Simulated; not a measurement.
# What other settings do to the phonons of RbCl (model cell, started as wurtzite), part 2 of 2

Aim: a phonon run on RbCl (model cell, started as wurtzite) at the usual settings, then tests of other inputs against it.

DFT PBEsol, scalar-relativistic, plane waves, PAW; PAW set soft_1.

So far, highest frequency on the path or at a solved wavevector (cm⁻¹): step 3 (phonons on a q mesh) 171.

The structure was built from a prototype and need not be the compound's stable phase.

## 4. Test: a smaller cell

The change under test: a smaller cell. A smaller cell should stiffen most modes. Against the base run the input also has its own field response in place of the typed tensors and a cap on SCF iterations.

File input.yaml:

```yaml
crystal:
  lattice:
    - [5.2717064025, 0.0, 0.0]
    - [-2.6358532012, 4.5654316658, 0.0]
    - [0.0, 0.0, 6.1625518195]
  atoms:
    - { symbol: Rb, position: [0.3333333333, 0.6666666667, -0.0625125126] }
    - { symbol: Rb, position: [0.6666666667, 0.3333333333, 0.4374874874] }
    - { symbol: Cl, position: [0.3333333333, 0.6666666667, 0.4375125126] }
    - { symbol: Cl, position: [0.6666666667, 0.3333333333, 0.9375125126] }
kpoints:
  mp_grid: { grid: [6, 6, 4] }
hamiltonian:
  xc: pbesol
  pseudopotentials: { kind: paw, paw: { folder: soft_1 }, xc_functional: pbe }
scf:
  occupations: { method: fixed }
  max_iter: 90
output:
  eigenvalues: true
phonons:
  method: dfpt
  dielectric: true
  rigid_motions: translations
  qmesh: [2, 2, 2]
  temperatures: { t_max: 1000, t_step: 50 }
  qpath:
    path:
      - [[0.0, 0.0, 0.0], [0.5, 0.0, 0.0], [0.33333333, 0.33333333, 0.0], [0.0, 0.0, 0.0], [0.0, 0.0, 0.5], [0.5, 0.0, 0.5], [0.33333333, 0.33333333, 0.5], [0.0, 0.0, 0.5]]
      - [[0.5, 0.0, 0.5], [0.5, 0.0, 0.0]]
      - [[0.33333333, 0.33333333, 0.5], [0.33333333, 0.33333333, 0.0]]
    npoints: 10
```

Started as:

```console
$ dft run input.yaml --threads 4 --pin off --max-ram 10240MiB --backend cpu --events-out ev --progress --plain --runs-dir out
```

Numbers of over 12 decimals in the logs are rounded to 6 here.

Log:

```text
[...]
Crystal: 4 atoms, lattice volume = 148.318 Å³
Basis set: ecut = 420 eV, 2955 PW (Γ), exchange–correlation on 72×72×96 points (8 copies of the dense FFT grid, shifted against one another)
Bands: 20, of which v1, the nominal top of the filled ones, is band 16 counted from 1 (15 counted from 0)
Symmetry: 12 space group operations
k-points: 47 of 144 (irreducible under 2 space group operations, time reversal used)
[...]
SCF iter   1: F=—  HF=-8564.405284 eV  |F-HF|=—  |Δ(HF+E_count)|=         —  Δρ=3.65e-2  dr2=3.61e0  ethr=3.10e-3  ⟨swp⟩=5.8  Hψ=4343  notcnv=0  defer=74
[...]
SCF iter  10: F=-8563.014620 eV  HF=-8563.014620 eV  |F-HF|=2.73e-11  |Δ(HF+E_count)|=  3.64e-10  Δρ=5.05e-8  dr2=3.45e-12  ethr=1.00e-12  ⟨swp⟩=12.7  Hψ=7492  notcnv=0
SCF 1 converged in 10 iterations: F = -8563.014620 eV  dr2 = 3.45e-12
[...]
Bands: 17, of which v1, the nominal top of the filled ones, is band 16 counted from 1 (15 counted from 0)
k-points: 24 of 144 (irreducible under 4 space group operations, time reversal used)
[...]
Eigensolver: Dense (24 Hₖ)
SCF iter   1: F=—  HF=-8563.010500 eV  |F-HF|=—  |Δ(HF+E_count)|=         —  Δρ=6.56e-5  dr2=1.18e-6  ethr=1.00e-1
[...]
SCF iter   3: F=-8563.010503 eV  HF=-8563.010503 eV  |F-HF|=3.32e-9  |Δ(HF+E_count)|=   6.10e-7  Δρ=2.12e-6  dr2=2.98e-9  ethr=9.63e-10
SCF 1 converged in 3 iterations: F = -8563.010503 eV  dr2 = 2.98e-9
[...]
SCF converged after 10 iterations
Free energy (F): -8563.014620 eV
[...]
Internal energy: -8563.014620 eV  (E = F + TS)
E sigma→0 (E₀):  -8563.014620 eV
Fermi energy:    0.705761 eV
[...]
--- Band table (eV; the first three rows and the last of 47) ---
  k-point 0: bands = [... 12 lower, 0.2661, 0.2661, 0.5051, 0.7058, 5.5882, 8.3905, 8.3905, 9.0029]
  k-point 1: bands = [... 12 lower, 0.2356, 0.2457, 0.2457, 0.3203, 5.9865, 8.0181, 8.8828, 8.8828]
  k-point 2: bands = [... 12 lower, 0.2216, 0.2216, 0.2216, 0.2216, 6.8567, 6.8567, 10.1882, 10.1882]
  k-point 46: bands = [... 12 lower, 0.3339, 0.3660, 0.4204, 0.5061, 7.1042, 7.4283, 8.7454, 8.9406]
[...]
ASR residual: 6.257e-5 → 0.000e0 eV/Å²; symmetrization residual: 2.856e-6 eV/Å²
  ASR residual per site (eV/Å²): 3.80e-5 3.80e-5 6.26e-5 6.26e-5
[...]
ε∞ (high-frequency dielectric tensor):
        2.174086    -0.000000     0.000000
       -0.000000     2.174086    -0.000000
        0.000000    -0.000000     2.309666
  ε⁰ (static dielectric tensor: ions relaxed, cell fixed):
        3.243167    -0.000000     0.000000
       -0.000000     3.243167    -0.000000
        0.000000    -0.000000     3.621987
  ε⁰ − ε∞ (ionic part):
        1.069081    -0.000000     0.000000
       -0.000000     1.069081    -0.000000
        0.000000    -0.000000     1.312321
[...]
Born effective charges Z* (e; rows j = field, columns β = displacement):
    site 0:
         1.04045   -0.00000    0.00000
        -0.00000    1.04045   -0.00000
         0.00000   -0.00000    1.19337
    site 1:
         1.04045   -0.00000    0.00000
        -0.00000    1.04045   -0.00000
         0.00000   -0.00000    1.19337
    site 2:
        -1.04045    0.00000   -0.00000
         0.00000   -1.04045    0.00000
        -0.00000    0.00000   -1.19337
    site 3:
        -1.04045    0.00000   -0.00000
         0.00000   -1.04045    0.00000
        -0.00000    0.00000   -1.19337
  Z* charge neutrality: 3.347e-3 e pre-enforcement
  solved inside a basis spanned on kpoints, on 6×6×4 k-points, its susceptibility summed on 8×8×6: ε∞ is read to err by 4.7e-3, Z* by 1.1e-2 e (field_mesh: kpoints solves on kpoints); Z* is corrected for what the basis lacks
  optical modes at Γ without the LO–TO term, one row a degenerate level:
      ω (cm⁻¹)  modes    IR ((D/Å)²/amu)
         23.25      2             0.0000
         57.33      1             0.0000
        163.75      2             3.9869
        167.17      2             0.0000
        169.52      1             2.6225
        180.89      1             0.0000
  optical modes at Γ + LO–TO along q̂ = [1.0000, 0.0000, 0.0000]:
      ω (cm⁻¹)  modes    IR ((D/Å)²/amu)
         23.25      2             0.0000
         57.33      1             0.0000
        163.75      1             1.9934
        167.17      2             0.0000
        169.52      1             2.6225
        180.89      1             0.0000
        200.00      1             1.9934
  optical modes at Γ + LO–TO along q̂ = [0.0000, 1.0000, 0.0000]:
      ω (cm⁻¹)  modes    IR ((D/Å)²/amu)
         23.25      2             0.0000
         57.33      1             0.0000
        163.75      1             1.9934
        167.17      2             0.0000
        169.52      1             2.6225
        180.89      1             0.0000
        200.00      1             1.9934
  optical modes at Γ + LO–TO along q̂ = [0.0000, 0.0000, 1.0000]:
      ω (cm⁻¹)  modes    IR ((D/Å)²/amu)
         23.25      2             0.0000
         57.33      1             0.0000
        163.75      2             3.9869
        167.17      2             0.0000
        180.89      1             0.0000
        212.29      1             2.6225
--- Phonons (arbitrary-q DFPT): 4 irreducible q on the 2×2×2 mesh ---
[...]
interpolated dispersion: 94 rows × 12 modes
[...]
zero-point energy: 0.083372 eV/cell   skipped modes (ω ≤ 0): 67, of them read as no rigid motion or as one in doubt: 64 (4.607e-1 modes/cell left out, lowest -23.70 cm⁻¹)   left out of the sums: 3.85e-2 of the cell's modes: C_V's classical limit lies that fraction below 3 k_B per atom; for a crystal, a wire or a layer, F and S can be off by more, and a phonons.interpolated_qmesh denser along its periods is the remedy for the sampling
```

Run time: 58 s. Hardware: 4 threads of AMD EPYC 9R14 (Zen 4), shared host; peak memory 1.1 GiB; 3.6 min of CPU time.

The run finished. A setting was moved off its sound value on purpose, so it serves as a test and not as the result.

The fault put into the input: a cell 5 % too short on each side.

## 5. Test: SCF threshold 1e-07 eV

The change under test: SCF threshold 1e-07 eV. Left out, the threshold of a response run is 1e-10 eV or tighter, since second derivatives need a tighter ground state than energies do; the typed value is looser. Against the base run the input also has its own field response in place of the typed tensors.

input.yaml, as its differences from that of step 4:

```diff
@@ -2,5 +2,5 @@
   lattice:
-    - [5.2717064025, 0.0, 0.0]
-    - [-2.6358532012, 4.5654316658, 0.0]
-    - [0.0, 0.0, 6.1625518195]
+    - [5.5491646342, 0.0, 0.0]
+    - [-2.7745823171, 4.805717543, 0.0]
+    - [0.0, 0.0, 6.4868966521]
   atoms:
@@ -17,3 +17,3 @@
   occupations: { method: fixed }
-  max_iter: 90
+  convergence: { dr2_threshold: 1.0e-07 }
 output:
```

Log:

```text
[...]
Crystal: 4 atoms, lattice volume = 172.991 Å³
Basis set: ecut = 420 eV, 3393 PW (Γ), exchange–correlation on 80×80×96 points (8 copies of the dense FFT grid, shifted against one another)
Bands: 20, of which v1, the nominal top of the filled ones, is band 16 counted from 1 (15 counted from 0)
Symmetry: 12 space group operations
k-points: 47 of 144 (irreducible under 2 space group operations, time reversal used)
[...]
SCF iter   1: F=—  HF=-8564.658285 eV  |F-HF|=—  |Δ(HF+E_count)|=         —  Δρ=3.50e-2  dr2=3.87e0  ethr=3.10e-3  ⟨swp⟩=5.7  Hψ=4271  notcnv=0  defer=67
[...]
SCF iter   8: F=-8563.205493 eV  HF=-8563.205493 eV  |F-HF|=2.72e-8  |Δ(HF+E_count)|=   1.79e-6  Δρ=2.34e-6  dr2=8.17e-9  ethr=3.13e-10  ⟨swp⟩=16.5  Hψ=9752  notcnv=0
SCF 1 converged in 8 iterations: F = -8563.205493 eV  dr2 = 8.17e-9
[...]
Bands: 17, of which v1, the nominal top of the filled ones, is band 16 counted from 1 (15 counted from 0)
k-points: 24 of 144 (irreducible under 4 space group operations, time reversal used)
[...]
Eigensolver: Dense (24 Hₖ)
SCF iter   1: F=—  HF=-8563.201428 eV  |F-HF|=—  |Δ(HF+E_count)|=         —  Δρ=6.25e-5  dr2=1.39e-6  ethr=1.00e-1
[...]
SCF iter   3: F=-8563.201429 eV  HF=-8563.201429 eV  |F-HF|=4.95e-9  |Δ(HF+E_count)|=   4.91e-7  Δρ=2.70e-6  dr2=5.27e-9  ethr=1.07e-9
SCF 1 converged in 3 iterations: F = -8563.201429 eV  dr2 = 5.27e-9
[...]
SCF converged after 8 iterations
Free energy (F): -8563.205493 eV
[...]
Internal energy: -8563.205493 eV  (E = F + TS)
E sigma→0 (E₀):  -8563.205493 eV
Fermi energy:    -0.241598 eV
[...]
--- Band table (eV; the first three rows and the last of 47) ---
  k-point 0: bands = [... 12 lower, -0.5354, -0.5354, -0.5040, -0.2416, 4.4029, 7.4578, 7.4578, 7.5592]
  k-point 1: bands = [... 12 lower, -0.5848, -0.5541, -0.5541, -0.5108, 4.7782, 6.6844, 7.8630, 7.8630]
  k-point 2: bands = [... 12 lower, -0.5811, -0.5811, -0.5811, -0.5811, 5.6102, 5.6102, 8.8789, 8.8789]
  k-point 46: bands = [... 12 lower, -0.5228, -0.5019, -0.4683, -0.3913, 6.0780, 6.5044, 7.2601, 7.6984]
[...]
ASR residual: 3.820e-3 → 0.000e0 eV/Å²; symmetrization residual: 1.782e-7 eV/Å²
  ASR residual per site (eV/Å²): 2.40e-3 2.40e-3 3.82e-3 3.82e-3
[...]
ε∞ (high-frequency dielectric tensor):
        2.031200    -0.000000    -0.000000
       -0.000000     2.031200     0.000000
       -0.000000     0.000000     2.146824
  ε⁰ (static dielectric tensor: ions relaxed, cell fixed):
        3.736132    -0.000000     0.000000
       -0.000000     3.736132    -0.000000
        0.000000    -0.000000     4.454935
  ε⁰ − ε∞ (ionic part):
        1.704932    -0.000000     0.000000
       -0.000000     1.704932    -0.000000
        0.000000    -0.000000     2.308111
[...]
Born effective charges Z* (e; rows j = field, columns β = displacement):
    site 0:
         1.05273   -0.00000   -0.00000
         0.00000    1.05273    0.00000
         0.00000    0.00000    1.19951
    site 1:
         1.05273    0.00000    0.00000
        -0.00000    1.05273    0.00000
         0.00000   -0.00000    1.19951
    site 2:
        -1.05273   -0.00000    0.00000
         0.00000   -1.05273   -0.00000
        -0.00000   -0.00000   -1.19951
    site 3:
        -1.05273    0.00000   -0.00000
         0.00000   -1.05273    0.00000
         0.00000    0.00000   -1.19951
  Z* charge neutrality: 3.708e-3 e pre-enforcement
[...]
optical modes at Γ without the LO–TO term, one row a degenerate level:
      ω (cm⁻¹)  modes    IR ((D/Å)²/amu)
         42.01      2             0.0000
         69.46      1             0.0000
        118.97      1             2.6495
        120.90      2             0.0000
        121.48      2             4.0816
        127.88      1             0.0000
  optical modes at Γ + LO–TO along q̂ = [1.0000, 0.0000, 0.0000]:
      ω (cm⁻¹)  modes    IR ((D/Å)²/amu)
         42.01      2             0.0000
         69.46      1             0.0000
        118.97      1             2.6495
        120.90      2             0.0000
        121.48      1             2.0408
        127.88      1             0.0000
        164.76      1             2.0408
  optical modes at Γ + LO–TO along q̂ = [0.0000, 1.0000, 0.0000]:
      ω (cm⁻¹)  modes    IR ((D/Å)²/amu)
         42.01      2             0.0000
         69.46      1             0.0000
        118.97      1             2.6495
        120.90      2             0.0000
        121.48      1             2.0408
        127.88      1             0.0000
        164.76      1             2.0408
  optical modes at Γ + LO–TO along q̂ = [0.0000, 0.0000, 1.0000]:
      ω (cm⁻¹)  modes    IR ((D/Å)²/amu)
         42.01      2             0.0000
         69.46      1             0.0000
        120.90      2             0.0000
        121.48      2             4.0816
        127.88      1             0.0000
        171.38      1             2.6495
--- Phonons (arbitrary-q DFPT): 4 irreducible q on the 2×2×2 mesh ---
[...]
interpolated dispersion: 94 rows × 12 modes
[...]
```

Elapsed: 77 s, on 4 threads; peak memory 1.2 GiB.

This step gave:

```yaml
sum_rule_residual_before_enforcement: 0.003820 eV/Å²
miss_of_the_charge_sum_rule: 0.003708 e
estimated_error_of_the_dielectric_tensor: 0.003838
estimated_error_of_the_born_charges: 0.02044 e
highest_frequency_on_the_path_or_at_a_solved_wavevector: 171.4 cm⁻¹
largest_born_charge_third_of_the_trace: 1.102 e
mean_static_dielectric_constant: 3.976
top_of_the_zone_centre_spectrum_with_the_field: 171.4 cm⁻¹
```

Frequencies (cm⁻¹) solved at each irreducible wavevector; negative means imaginary. Frequencies by wavevector, by row:

```tsv
q in reciprocal lattice units	star	mode 1	mode 2	mode 3	mode 4	mode 10	mode 11	mode 12
0 0 0	1	0	0	0	42	121.5	121.5	127.9
0 0 -0.5	1	30.5	30.5	30.5	30.5	121.4	141.5	141.5
0 -0.5 0	3	14.5	38.1	53.6	53.8	124.5	126.3	129.3
0 -0.5 -0.5	3	40.1	40.1	66	66	118.4	136.5	136.5
```

Without the LO-TO term. Patterns of degenerate modes are one choice out of their space. Modes at Γ, with each element's share of the kinetic energy:

```tsv
mode	frequency (cm⁻¹)	symmetry	Rb %	Cl %
1	0.0	acoustic	71	29
2	0.0	acoustic	71	29
3	0.0	acoustic	71	29
4	42.0	E2	74	26
5	42.0	E2	74	26
6	69.5	B1	82	18
7	119.0	A1	29	71
8	120.9	not assigned	26	74
9	120.9	not assigned	26	74
10	121.5	not assigned	29	71
11	121.5	not assigned	29	71
12	127.9	B1	18	82
```

With SCF threshold 1e-07 eV the modes on the same q mesh, paired by rank, move by less than 0.1 cm⁻¹.

## 6. Test: symmetry off

The change under test: symmetry off. The result should not change, only the cost. Against the base run the input also has no typed dielectric and Born tensors and no q mesh.

input.yaml, the sections that differ from step 5:

```yaml
crystal:
  lattice:
    - [5.5491646342, 0.0, 0.0]
    - [-2.7745823171, 4.805717543, 0.0]
    - [0.0, 0.0, 6.4868966521]
  atoms:
    - { symbol: Rb, position: [0.3333333333, 0.6666666667, -0.0625125126] }
    - { symbol: Rb, position: [0.6666666667, 0.3333333333, 0.4374874874] }
    - { symbol: Cl, position: [0.3333333333, 0.6666666667, 0.4375125126] }
    - { symbol: Cl, position: [0.6666666667, 0.3333333333, 0.9375125126] }
  symmetry: { detect: false }
scf:
  occupations: { method: fixed }
phonons:
  method: dfpt
# kpoints, hamiltonian, output: as in step 5
```

Log:

```text
[...]
Crystal: 4 atoms, lattice volume = 172.991 Å³
Basis set: ecut = 420 eV, 3393 PW (Γ), exchange–correlation on 80×80×90 points (8 copies of the dense FFT grid, shifted against one another)
Bands: 20, of which v1, the nominal top of the filled ones, is band 16 counted from 1 (15 counted from 0)
Symmetry: 1 space group operations
k-points: 76 of 144 (time reversal used)
[...]
SCF iter   1: F=—  HF=-8564.658166 eV  |F-HF|=—  |Δ(HF+E_count)|=         —  Δρ=3.49e-2  dr2=3.87e0  ethr=3.10e-3  ⟨swp⟩=5.8  Hψ=6898  notcnv=0  defer=113
[...]
SCF iter  10: F=-8563.205493 eV  HF=-8563.205493 eV  |F-HF|=1.24e-10  |Δ(HF+E_count)|=  9.09e-11  Δρ=1.74e-7  dr2=6.63e-11  ethr=1.00e-12  ⟨swp⟩=11.0  Hψ=12640  notcnv=0
SCF 1 converged in 10 iterations: F = -8563.205493 eV  dr2 = 6.63e-11
[...]
SCF converged after 10 iterations
Free energy (F): -8563.205493 eV
[...]
Internal energy: -8563.205493 eV  (E = F + TS)
E sigma→0 (E₀):  -8563.205493 eV
Fermi energy:    -0.241584 eV
[...]
--- Band table (eV; the first three rows and the last of 76) ---
  k-point 0: bands = [... 12 lower, -0.5353, -0.5353, -0.5040, -0.2416, 4.4029, 7.4578, 7.4578, 7.5592]
  k-point 1: bands = [... 12 lower, -0.5848, -0.5541, -0.5541, -0.5108, 4.7782, 6.6845, 7.8629, 7.8629]
  k-point 2: bands = [... 12 lower, -0.5811, -0.5811, -0.5811, -0.5811, 5.6103, 5.6103, 8.8788, 8.8788]
  k-point 75: bands = [... 12 lower, -0.5447, -0.5447, -0.4559, -0.4559, 6.5172, 6.5172, 8.0251, 8.0251]
[...]
k mesh reduced under 1 symmetry operation, with k and −k counted as one. Each operation leaves every solved perturbation unchanged. A smaller set is not used because the run's symmetry group and k mesh have no further operation
  ASR residual: 4.302e-4 → 0.000e0 eV/Å²; symmetrization residual: 2.901e-6 eV/Å²
  ASR residual per site (eV/Å²): 1.45e-4 9.85e-5 4.30e-4 1.16e-4
[...]
non-analytic LO–TO correction: not included (Born effective charges unavailable; polar crystals: no LO–TO splitting at Γ)
```

Elapsed: 47 s, on 4 threads; peak memory 1.2 GiB; 2.8 min of CPU time.

Numbers from this step:

```
sum-rule residual before enforcement : 4.30e-4 eV/Å²
lowest optical zone-centre mode      : 42.02 cm⁻¹
```

Without the LO-TO term. Patterns of degenerate modes are one choice out of their space. Modes at Γ, with each element's share of the kinetic energy:

```tsv
mode	frequency (cm⁻¹)	symmetry	Rb %	Cl %
1	0.0	acoustic	71	29
2	0.0	acoustic	71	29
3	0.0	acoustic	71	29
4	42.0	E2	74	26
5	42.0	E2	74	26
6	69.5	B1	82	18
7	119.0	A1	29	71
8	120.9	not assigned	26	74
9	120.9	not assigned	26	74
10	121.5	not assigned	29	71
11	121.5	not assigned	29	71
12	127.9	B1	18	82
```

With symmetry off the modes at Γ move by less than 0.1 cm⁻¹.

## 7. Summary of results

| Quantity | Value |
| --- | --- |
| highest optical mode at the zone centre (no LO-TO term), base | 128 cm⁻¹ |
| lowest optical zone-centre mode, base | 42.0 cm⁻¹ |
| highest optical mode at the zone centre (no LO-TO term), SCF threshold 1e-07 eV | 128 cm⁻¹ |
| lowest optical zone-centre mode, SCF threshold 1e-07 eV | 42.0 cm⁻¹ |
| highest optical mode at the zone centre (no LO-TO term), symmetry off | 128 cm⁻¹ |
| lowest optical zone-centre mode, symmetry off | 42.0 cm⁻¹ |

Of the tests that ran, the largest move (53.0 cm⁻¹) comes with a smaller cell. With a smaller cell the modes on the same q mesh, paired by rank, move by up to 53.0 cm⁻¹, and the result is not to be trusted. With SCF threshold 1e-07 eV the modes on the same q mesh, paired by rank, move by less than 0.1 cm⁻¹. With symmetry off the modes at Γ move by less than 0.1 cm⁻¹. The relaxed cell left the space group of the starting entry, even within 0.1 Å, so it may not be the phase that the entry, or a measurement on it, describes. The program warns that the interpolation holds no quadrupole term, so branches close to Γ can be off in this crystal. The PAW files were made for PBE and serve the other functionals too. The starting cell was built on a prototype and not taken from a measurement, so the phase need not exist. These are harmonic frequencies at zero temperature: anharmonic shifts, linewidths and thermal expansion are left out.

[Logs are printed without paths, hosts, clocks, repeated set-up lines and the standing remarks that a program may print on its own settings, such as how far it seeks lower states.]

[Hosts, paths, dates, database ids (printed as entryN), source tags and the programs' standing remarks are cut or masked in the printed files.]
